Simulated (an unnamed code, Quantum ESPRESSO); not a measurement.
# Mode couplings of AlNi in the L11 ordering in a second program, part 2 of 3

Each step names its level of theory.

So far. Step 2 (Tight relaxation): The largest force is now zero by symmetry and the largest stress component 8.2e-5 GPa. Step 3 (Second program, ground state): With these potentials, mesh and smearing the cell is at 0.096 GPa. The relaxed cell has a = 2.672, c = 11.454 Å (conventional setting).

The structure was built from a prototype and need not be the compound's stable phase.

### 4. Phonons and couplings with ph.x: Methfessel–Paxton smearing of 0.2 eV

Level of this step: DFT LDA, scalar-relativistic, plane waves, GBRV ultrasoft pseudopotentials (Quantum ESPRESSO).

ph.x gives each mode's frequency and linewidth; λ of a mode follows from Gaussian double-delta sums over the k mesh, here at four widths.

ph.in reads:

```
phonons and couplings
&INPUTPH
  prefix          = 'x'
  outdir          = './tmp'
  tr2_ph          = 1.0d-15
  fildyn          = 'x.dyn'
  fildvscf        = 'dvscf'
  ldisp           = .true.
  nq1             = 2
  nq2             = 2
  nq3             = 2
  electron_phonon = 'simple'
  el_ph_ngauss    = 0
  el_ph_sigma     = 0.00734986
  el_ph_nsigma    = 4
  alpha_mix(1)    = 0.5
  amass(1)        = 26.9815
  amass(2)        = 58.6934
/
```

Launch:

```bash
OMP_NUM_THREADS=1 mpirun -n 4 ph.x -nk 4 -in ph.in > ph.x.log
```

Output:

```text
[banner, memory and clock lines left out]
Program PHONON v.7.5

     ./tmp/x.save/

     IMPORTANT: XC functional enforced from input :
     Exchange-correlation= PZ
                           (   1   1   0   0   0   0   0)
     Any further DFT definition will be discarded
     Please, verify this is what you really want

     G-vector sticks info

     Check: negative core charge=   -0.000006
     Reading collected, re-writing distributed wavefunctions in ./tmp/

     Dynamical matrices for ( 2, 2, 2)  uniform grid of q-points
     (   4 q-points):
       N         xq(1)         xq(2)         xq(3)
       1   0.000000000   0.000000000   0.000000000
       2   0.259434652   0.259434652  -0.830222386
       3   0.518869304  -0.570787735  -0.570787735
       4  -0.311353083  -0.311353083  -0.311353083

     Number and degeneracy of irreps per q-point
       N         xq(1)         xq(2)         xq(3)   N irreps
       1   0.000000000   0.000000000   0.000000000       4
        1   1   2   2
       2   0.259434652   0.259434652  -0.830222386       6
     No degeneracy
       3   0.518869304  -0.570787735  -0.570787735       6
     No degeneracy
       4  -0.311353083  -0.311353083  -0.311353083       4
        1   2   1   2

     Saving dvscf to file. Distribute only q points, not irreducible representations.

     Calculation of q =    0.0000000   0.0000000   0.0000000

     phonons and couplings

     bravais-lattice index     =            0
     lattice parameter (alat)  =       7.7816  a.u.
     unit-cell volume          =     159.3273 (a.u.)^3
     number of atoms/cell      =            2
     number of atomic types    =            2
     kinetic-energy cut-off    =      52.0000  Ry
     charge density cut-off    =     416.0000  Ry
     convergence threshold     =      1.0E-15
     beta                      =       0.5000
     number of iterations used =            4
     Exchange-correlation= PZ
                           (   1   1   0   0   0   0   0)

     celldm(1)=    7.78164  celldm(2)=    0.00000  celldm(3)=    0.00000
     celldm(4)=    0.00000  celldm(5)=    0.00000  celldm(6)=    0.00000

     crystal axes: (cart. coord. in units of alat)
               a(1) = (  0.8412  0.3823  0.3823 )
               a(2) = (  0.3823  0.8412  0.3823 )
               a(3) = (  0.3823  0.3823  0.8412 )

     reciprocal axes: (cart. coord. in units 2 pi/alat)
               b(1) = (  1.6604 -0.5189 -0.5189 )
               b(2) = ( -0.5189  1.6604 -0.5189 )
               b(3) = ( -0.5189 -0.5189  1.6604 )

     Atoms inside the unit cell:

     Cartesian axes

     site n.  atom      mass           positions (alat units)
        1  Al     26.9815   tau(    1) = (    0.00000    0.00000    0.00000  )
        2  Ni     58.6934   tau(    2) = (    0.80295    0.80295    0.80295  )

     Computing dynamical matrix for
                    q = (   0.0000000   0.0000000   0.0000000 )

     13 Sym.Ops. (with q -> -q+G )

     G cutoff =  638.0807  (  22943 G-vectors)     FFT grid: ( 54, 54, 54)
     G cutoff =  319.0403  (   8067 G-vectors)  smooth grid: ( 36, 36, 36)

     number of k points=   116  Methfessel-Paxton smearing, width (Ry)=  0.0147

     PseudoPot. # 1 for Al read from file:
     ./pseudo/Al.upf
     Pseudo is Ultrasoft + core correction, Zval =  3.0
     Using radial grid of  893 points,  3 beta functions with:
                l(1) =   0
                l(2) =   1
                l(3) =   2
     Q(r) pseudized with  8 coefficients,  rinner =    0.900   0.900   0.900
                                                       0.900   0.900

     PseudoPot. # 2 for Ni read from file:
     ./pseudo/Ni.upf
     Pseudo is Ultrasoft + core correction, Zval = 18.0
     Using radial grid of  865 points,  6 beta functions with:
                l(1) =   0
                l(2) =   0
                l(3) =   1
                l(4) =   1
                l(5) =   2
                l(6) =   2
     Q(r) pseudized with 10 coefficients,  rinner =    0.980   0.980   0.980
                                                       0.980   0.980

     Mode symmetry, D_3d (-3m)  point group:

     Atomic displacements:
     There are    4 irreducible representations

     Representation     1      1 modes -  To be done

     Representation     2      1 modes -  To be done

     Representation     3      2 modes -  To be done

     Representation     4      2 modes -  To be done

     Alpha used in Ewald sum =   2.8000

     Representation #   1 mode #   1

     Self-consistent Calculation

     Pert. #  1: Fermi energy shift (Ry) =     2.7573E-25    -2.5077E-37

      thresh= 1.000E-02 alpha_mix =  0.500 |ddv_scf|^2 =  5.521E-07

     Pert. #  1: Fermi energy shift (Ry) =     0.0000E+00    -1.2245E-40

      thresh= 7.430E-05 alpha_mix =  0.500 |ddv_scf|^2 =  4.241E-08

     Pert. #  1: Fermi energy shift (Ry) =     6.8932E-26    -2.4489E-40

      thresh= 2.059E-05 alpha_mix =  0.500 |ddv_scf|^2 =  3.544E-09

     Pert. #  1: Fermi energy shift (Ry) =     0.0000E+00     2.9894E-44

      thresh= 5.953E-06 alpha_mix =  0.500 |ddv_scf|^2 =  4.497E-12

     Pert. #  1: Fermi energy shift (Ry) =     0.0000E+00     3.8265E-42

      thresh= 2.121E-07 alpha_mix =  0.500 |ddv_scf|^2 =  1.522E-13

     Pert. #  1: Fermi energy shift (Ry) =    -4.3082E-27     1.9132E-42

      thresh= 3.902E-08 alpha_mix =  0.500 |ddv_scf|^2 =  4.313E-15

     Pert. #  1: Fermi energy shift (Ry) =    -4.3082E-27     1.9132E-42

      thresh= 6.567E-09 alpha_mix =  0.500 |ddv_scf|^2 =  3.475E-17

     End of self-consistent calculation

     Convergence has been achieved

     Representation #   2 mode #   2

     Self-consistent Calculation

     Pert. #  1: Fermi energy shift (Ry) =     0.0000E+00     0.0000E+00

      thresh= 1.000E-02 alpha_mix =  0.500 |ddv_scf|^2 =  1.619E-04

     Pert. #  1: Fermi energy shift (Ry) =     0.0000E+00     0.0000E+00

      thresh= 1.272E-03 alpha_mix =  0.500 |ddv_scf|^2 =  9.626E-06

     Pert. #  1: Fermi energy shift (Ry) =     0.0000E+00     0.0000E+00

      thresh= 3.103E-04 alpha_mix =  0.500 |ddv_scf|^2 =  3.677E-07

     Pert. #  1: Fermi energy shift (Ry) =     0.0000E+00     0.0000E+00

      thresh= 6.064E-05 alpha_mix =  0.500 |ddv_scf|^2 =  8.496E-10

     Pert. #  1: Fermi energy shift (Ry) =     0.0000E+00     0.0000E+00

      thresh= 2.915E-06 alpha_mix =  0.500 |ddv_scf|^2 =  1.882E-11

     Pert. #  1: Fermi energy shift (Ry) =     0.0000E+00     0.0000E+00

      thresh= 4.339E-07 alpha_mix =  0.500 |ddv_scf|^2 =  1.842E-12

     Pert. #  1: Fermi energy shift (Ry) =     0.0000E+00     0.0000E+00

      thresh= 1.357E-07 alpha_mix =  0.500 |ddv_scf|^2 =  9.485E-15

[...]
0.900   0.900

     PseudoPot. # 2 for Ni read from file:
     ./pseudo/Ni.upf
     Pseudo is Ultrasoft + core correction, Zval = 18.0
     Using radial grid of  865 points,  6 beta functions with:
[...]
Q(r) pseudized with 10 coefficients,  rinner =    0.980   0.980   0.980
                                                       0.980   0.980

     atomic species   valence    mass     pseudopotential
     Al                3.00    26.98150     Al( 1.00)
     Ni               18.00    58.69340     Ni( 1.00)

     12 Sym. Ops., with inversion, found

   Cartesian axes

     site n.     atom                  positions (alat units)
         1        Al     tau(   1) = (   0.0000000   0.0000000   0.0000000  )
         2        Ni     tau(   2) = (   0.8029469   0.8029469   0.8029469  )

     number of k points=   232  Methfessel-Paxton smearing, width (Ry)=  0.0147

     Number of k-points >= 100: set verbosity='high' to print them.

     Dense  grid:    22943 G-vectors     FFT dimensions: (  54,  54,  54)

     Smooth grid:     8067 G-vectors     FFT dimensions: (  36,  36,  36)

     Check: negative core charge=   -0.000006

     The potential is recalculated from file :
     ./tmp/_ph0/x.q_4/x.save/charge-density

     Starting wfcs are   17 atomic +    3 random wfcs

     Band Structure Calculation
     Davidson diagonalization with overlap

     ethr =  4.76E-11,  avg # of iterations = 14.1

     End of band structure calculation

     Number of k-points >= 100: set verbosity='high' to print the bands.

     the Fermi energy is    13.5610 ev

     Writing config to output data dir ./tmp/_ph0/x.q_4/x.save/ :
     XML data file

     phonons and couplings

     bravais-lattice index     =            0
     lattice parameter (alat)  =       7.7816  a.u.
     unit-cell volume          =     159.3273 (a.u.)^3
     number of atoms/cell      =            2
     number of atomic types    =            2
     kinetic-energy cut-off    =      52.0000  Ry
     charge density cut-off    =     416.0000  Ry
     convergence threshold     =      1.0E-15
     beta                      =       0.5000
     number of iterations used =            4
     Exchange-correlation= PZ
                           (   1   1   0   0   0   0   0)

     celldm(1)=    7.78164  celldm(2)=    0.00000  celldm(3)=    0.00000
     celldm(4)=    0.00000  celldm(5)=    0.00000  celldm(6)=    0.00000

     crystal axes: (cart. coord. in units of alat)
               a(1) = (  0.8412  0.3823  0.3823 )
               a(2) = (  0.3823  0.8412  0.3823 )
               a(3) = (  0.3823  0.3823  0.8412 )

     reciprocal axes: (cart. coord. in units 2 pi/alat)
               b(1) = (  1.6604 -0.5189 -0.5189 )
               b(2) = ( -0.5189  1.6604 -0.5189 )
               b(3) = ( -0.5189 -0.5189  1.6604 )

     Atoms inside the unit cell:

     Cartesian axes

     site n.  atom      mass           positions (alat units)
        1  Al     26.9815   tau(    1) = (    0.00000    0.00000    0.00000  )
        2  Ni     58.6934   tau(    2) = (    0.80295    0.80295    0.80295  )

     Computing dynamical matrix for
                    q = (  -0.3113531  -0.3113531  -0.3113531 )

     13 Sym.Ops. (with q -> -q+G )

     G cutoff =  638.0807  (  22943 G-vectors)     FFT grid: ( 54, 54, 54)
     G cutoff =  319.0403  (   8067 G-vectors)  smooth grid: ( 36, 36, 36)

     number of k points=   232  Methfessel-Paxton smearing, width (Ry)=  0.0147

     PseudoPot. # 1 for Al read from file:
     ./pseudo/Al.upf
     Pseudo is Ultrasoft + core correction, Zval =  3.0
     Using radial grid of  893 points,  3 beta functions with:
[...]
l(2) =   1
                l(3) =   2
     Q(r) pseudized with  8 coefficients,  rinner =    0.900   0.900   0.900
                                                       0.900   0.900

     PseudoPot. # 2 for Ni read from file:
     ./pseudo/Ni.upf
     Pseudo is Ultrasoft + core correction, Zval = 18.0
     Using radial grid of  865 points,  6 beta functions with:
                l(1) =   0
                l(2) =   0
                l(3) =   1
                l(4) =   1
                l(5) =   2
                l(6) =   2
     Q(r) pseudized with 10 coefficients,  rinner =    0.980   0.980   0.980
                                                       0.980   0.980

     Mode symmetry, D_3d (-3m)  point group:

     Atomic displacements:
     There are    4 irreducible representations

     Representation     1      1 modes -  To be done

     Representation     2      2 modes -  To be done

     Representation     3      1 modes -  To be done

     Representation     4      2 modes -  To be done

     Alpha used in Ewald sum =   2.8000

     Representation #   1 mode #   1

     Self-consistent Calculation

[...]
End of self-consistent calculation

     Convergence has been achieved

     Representation #   2 modes #   2   3

     Self-consistent Calculation

[...]
End of self-consistent calculation

     Convergence has been achieved

     Representation #   3 mode #   4

     Self-consistent Calculation

[...]
thresh= 3.501E-08 alpha_mix =  0.500 |ddv_scf|^2 =  9.313E-15

      thresh= 9.651E-09 alpha_mix =  0.500 |ddv_scf|^2 =  8.720E-17

     End of self-consistent calculation

     Convergence has been achieved

     Representation #   4 modes #   5   6

     Self-consistent Calculation

      thresh= 1.000E-02 alpha_mix =  0.500 |ddv_scf|^2 =  1.328E-08

      thresh= 1.152E-05 alpha_mix =  0.500 |ddv_scf|^2 =  2.780E-09

      thresh= 5.273E-06 alpha_mix =  0.500 |ddv_scf|^2 =  7.204E-12

      thresh= 2.684E-07 alpha_mix =  0.500 |ddv_scf|^2 =  4.942E-14

      thresh= 2.223E-08 alpha_mix =  0.500 |ddv_scf|^2 =  6.140E-15

      thresh= 7.836E-09 alpha_mix =  0.500 |ddv_scf|^2 =  2.600E-17

     End of self-consistent calculation

     Convergence has been achieved

     Number of q in the star =    1
     List of q in the star:
          1  -0.311353083  -0.311353083  -0.311353083

     Diagonalizing the dynamical matrix

     q = (   -0.311353083  -0.311353083  -0.311353083 )

 **************************************************************************
     freq (    1) =       3.097879 [THz] =     103.334120 [cm-1]
     freq (    2) =       3.097879 [THz] =     103.334120 [cm-1]
     freq (    3) =       5.417342 [THz] =     180.703080 [cm-1]
     freq (    4) =       5.417342 [THz] =     180.703080 [cm-1]
     freq (    5) =       6.772687 [THz] =     225.912516 [cm-1]
     freq (    6) =      10.544016 [THz] =     351.710526 [cm-1]
 **************************************************************************

     Mode symmetry, D_3d (-3m)  point group:

     freq (   1-   2) =        103.3  [cm-1]   --> E_g  L_3
     freq (   3-   4) =        180.7  [cm-1]   --> E_u  L_3'
     freq (   5-   5) =        225.9  [cm-1]   --> A_1g L_1
     freq (   6-   6) =        351.7  [cm-1]   --> A_2u L_2'

     Gaussian Broadening:   0.007 Ry, ngauss=   0
     DOS =  3.819242 states/spin/Ry/Unit Cell at Ef= 13.560214 eV
     double delta at Ef = 20.575474
[...]
Gaussian Broadening:   0.015 Ry, ngauss=   0
     DOS =  4.623561 states/spin/Ry/Unit Cell at Ef= 13.548580 eV
     double delta at Ef = 63.635010
[...]
Gaussian Broadening:   0.022 Ry, ngauss=   0
     DOS =  5.404087 states/spin/Ry/Unit Cell at Ef= 13.545107 eV
     double delta at Ef = 91.760351
[...]
lambda(    5)=  0.0113   gamma=    2.67 GHz
     lambda(    6)=  0.0289   gamma=   16.56 GHz

     Gaussian Broadening:   0.029 Ry, ngauss=   0
     DOS =  6.009703 states/spin/Ry/Unit Cell at Ef= 13.554524 eV
     double delta at Ef =105.014979
     lambda(    1)=  0.2603   gamma=   14.34 GHz
     lambda(    2)=  0.2603   gamma=   14.34 GHz
     lambda(    3)=  0.0038   gamma=    0.64 GHz
     lambda(    4)=  0.0038   gamma=    0.64 GHz
     lambda(    5)=  0.0131   gamma=    3.46 GHz
     lambda(    6)=  0.0415   gamma=   26.50 GHz
```

Numbers from this step:

| Item | Value |
| --- | --- |
| highest frequency, solved or plainly interpolated | 426.1 cm⁻¹ |
| omega log against width | 16.24, 17.06, 18.84, 19.51 meV, at widths 0.1 to 0.4 eV |

As ph.x prints them, no sum rule imposed; at the zone centre the sum is no linewidth. Double-delta sums:

| q1 | q2 | q3 | star | mode | omega (meV) | lambda_q, sigma 0.1 eV | lambda_q, sigma 0.2 eV | lambda_q, sigma 0.3 eV | lambda_q, sigma 0.4 eV | half width at sigma 0.2 (meV) |
| --- | --- | --- | --- | --- | --- | --- | --- | --- | --- | --- |
| 0 | 0 | 0 | 1 | 1 | -0.4323 | 0 | 0 | 0 | 0 | 0 |
| 0 | 0 | 0 | 1 | 2 | -0.4323 | 0 | 0 | 0 | 0 | 0 |
| 0 | 0 | 0 | 1 | 3 | -0.1939 | 0 | 0 | 0 | 0 | 8.27e-5 |
| 0 | 0 | 0 | 1 | 4 | 25.22 | 4.00e-4 | 0.0121 | 0.0141 | 0.0131 | 0.00823 |
| 0 | 0 | 0 | 1 | 5 | 25.22 | 4.00e-4 | 0.0121 | 0.0141 | 0.0131 | 0.00823 |
| 0 | 0 | 0 | 1 | 6 | 45.47 | 0 | 1.00e-4 | 3.00e-4 | 5.00e-4 | 2.89e-4 |
| 0 | 0 | 0.5 | 3 | 1 | 18.57 | 0.0175 | 0.0322 | 0.0453 | 0.0582 | 0.01187 |
| 0 | 0 | 0.5 | 3 | 2 | 24.26 | 0.0079 | 0.026 | 0.0413 | 0.049 | 0.01634 |
| 0 | 0 | 0.5 | 3 | 3 | 27.06 | 0.0011 | 0.0051 | 0.009 | 0.0106 | 0.004012 |
| 0 | 0 | 0.5 | 3 | 4 | 33.87 | 9.00e-4 | 0.0023 | 0.0028 | 0.0028 | 0.002812 |
| 0 | 0 | 0.5 | 3 | 5 | 37.36 | 0.0051 | 0.0089 | 0.0103 | 0.0113 | 0.01319 |
| 0 | 0 | 0.5 | 3 | 6 | 51.55 | 0.009 | 0.0289 | 0.0505 | 0.0546 | 0.08197 |
| 0 | 0.5 | 0.5 | 3 | 1 | 16 | 0 | 0.0149 | 0.0615 | 0.0768 | 0.004053 |
| 0 | 0.5 | 0.5 | 3 | 2 | 16.91 | 0.1978 | 0.1043 | 0.0819 | 0.0718 | 0.03184 |
| 0 | 0.5 | 0.5 | 3 | 3 | 25.75 | 0 | 0.0053 | 0.0156 | 0.0215 | 0.003763 |
| 0 | 0.5 | 0.5 | 3 | 4 | 34.59 | 3.00e-4 | 8.00e-4 | 0.001 | 0.0013 | 0.001075 |
| 0 | 0.5 | 0.5 | 3 | 5 | 40.66 | 0 | 0.0014 | 0.003 | 0.004 | 0.002481 |
| 0 | 0.5 | 0.5 | 3 | 6 | 52.83 | 0 | 7.00e-4 | 0.0017 | 0.0026 | 0.002233 |
| 0.5 | 0.5 | 0.5 | 1 | 1 | 12.81 | 0.1947 | 0.3265 | 0.285 | 0.2603 | 0.0572 |
| 0.5 | 0.5 | 0.5 | 1 | 2 | 12.81 | 0.1947 | 0.3265 | 0.285 | 0.2603 | 0.0572 |
| 0.5 | 0.5 | 0.5 | 1 | 3 | 22.4 | 7.00e-4 | 0.0024 | 0.0034 | 0.0038 | 0.001282 |
| 0.5 | 0.5 | 0.5 | 1 | 4 | 22.4 | 7.00e-4 | 0.0024 | 0.0034 | 0.0038 | 0.001282 |
| 0.5 | 0.5 | 0.5 | 1 | 5 | 28.01 | 0.0053 | 0.0104 | 0.0113 | 0.0131 | 0.008726 |
| 0.5 | 0.5 | 0.5 | 1 | 6 | 43.61 | 3.00e-4 | 0.0079 | 0.0289 | 0.0415 | 0.01609 |

Mean over the q mesh without its centre; few wavevectors enter, so none of the widths can be taken as converged. Table of coupling constant λ, lambda by Gaussian width:

| Gaussian width (eV) | coupling constant λ, lambda |
| --- | --- |
| 0.100 | 0.159 |
| 0.200 | 0.196 |
| 0.300 | 0.227 |
| 0.400 | 0.239 |

λ runs from 0.159 at 0.1 eV to 0.239 at 0.4 eV.

(Part 2 of 3 ends here.)

[Logs are printed without paths, hosts, clocks, repeated set-up lines and the standing remarks that a program may print on its own settings, such as how far it seeks lower states.]

[Hosts, paths, dates, database ids (printed as entryN), source tags and the programs' standing remarks are cut or masked in the printed files.]
